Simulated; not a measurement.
Computed results, one entry a study.

Random alloy of the monolayer 2H WS2-WSe2 line, x = 0.12 (75 atoms): from LDA to hybrid functionals. The cell holds 75 atoms: 25 W, 44 S and 6 Se. Its edges and angles: a = 15.988 Å, b = 15.987 Å, c = 18.500 Å, α = 90.0°, β = 90.0°, γ = 120.0°. It derives from WS2 (monolayer 2H WS2-WSe2) and WSe2, repeated 5×5×1. monolayer 2H WS2-WSe2: 75 atoms, 6 of 50 S sites given to Se at random, cell and internal coordinates interpolated linearly between the end members (Vegard's rule); not relaxed, displaced by a Gaussian of 0.02 A. Lattice constants are starting values near those of PBE. Vacuum lies along c. The calculation used Kohn-Sham DFT, PBE, PAW (set soft_2), plane waves (and 4 further levels or steps), with cutoff 420 eV, 1×1×1 k-mesh, Fermi-Dirac occupations, smearing width 0.05 eV, threads 8, repeats 1×1×1, PAW set soft 2 in one of its runs. The free energy per atom is -4429.1117 eV/atom and the r.m.s. force component is 0.7607 eV/Å. The spacing of highest filled and lowest empty level is 2.094 eV and the potential in mid-vacuum, over the Fermi level is 4.7 eV. The wall time of the 5 DFT runs is 12 min. It took 6 runs, 13 min in all on 8 threads of Arm Neoverse V2, shared host (the runs of this entry). In order of size, the gap is 2.07 eV (LDA), 2.08 eV (PBEsol), 2.09 eV (PBE), 2.23 eV (r2SCAN) and 2.69 eV (HSE06). Among the changes of functional, dispersion, potentials or spin set against this reference, functional LDA moves the forces most, by 316 meV/Å r.m.s. (42 %). One k-point samples the zone, so gaps and level spacings can miss the band edges. The potential stands 5.75 eV above the highest filled level over the upper face and 5.70 eV under the lower one, a reading of the ionisation potential at this level on the run's k-points, but a rough one: there is no dipole correction, and the values are taken inside the vacuum, not at the faces. The geometry was built by rule, was displaced at random and isn't relaxed at this level: its force components are 0.76 eV/Å r.m.s. The host structure and its lattice constant were typed by rule, without a check against the phase diagram. Spin–orbit coupling is left out, which matters for the levels of the heavy elements.

[Hosts, paths, dates, database ids (printed as entryN), source tags and the programs' standing remarks are cut or masked in the printed files.]
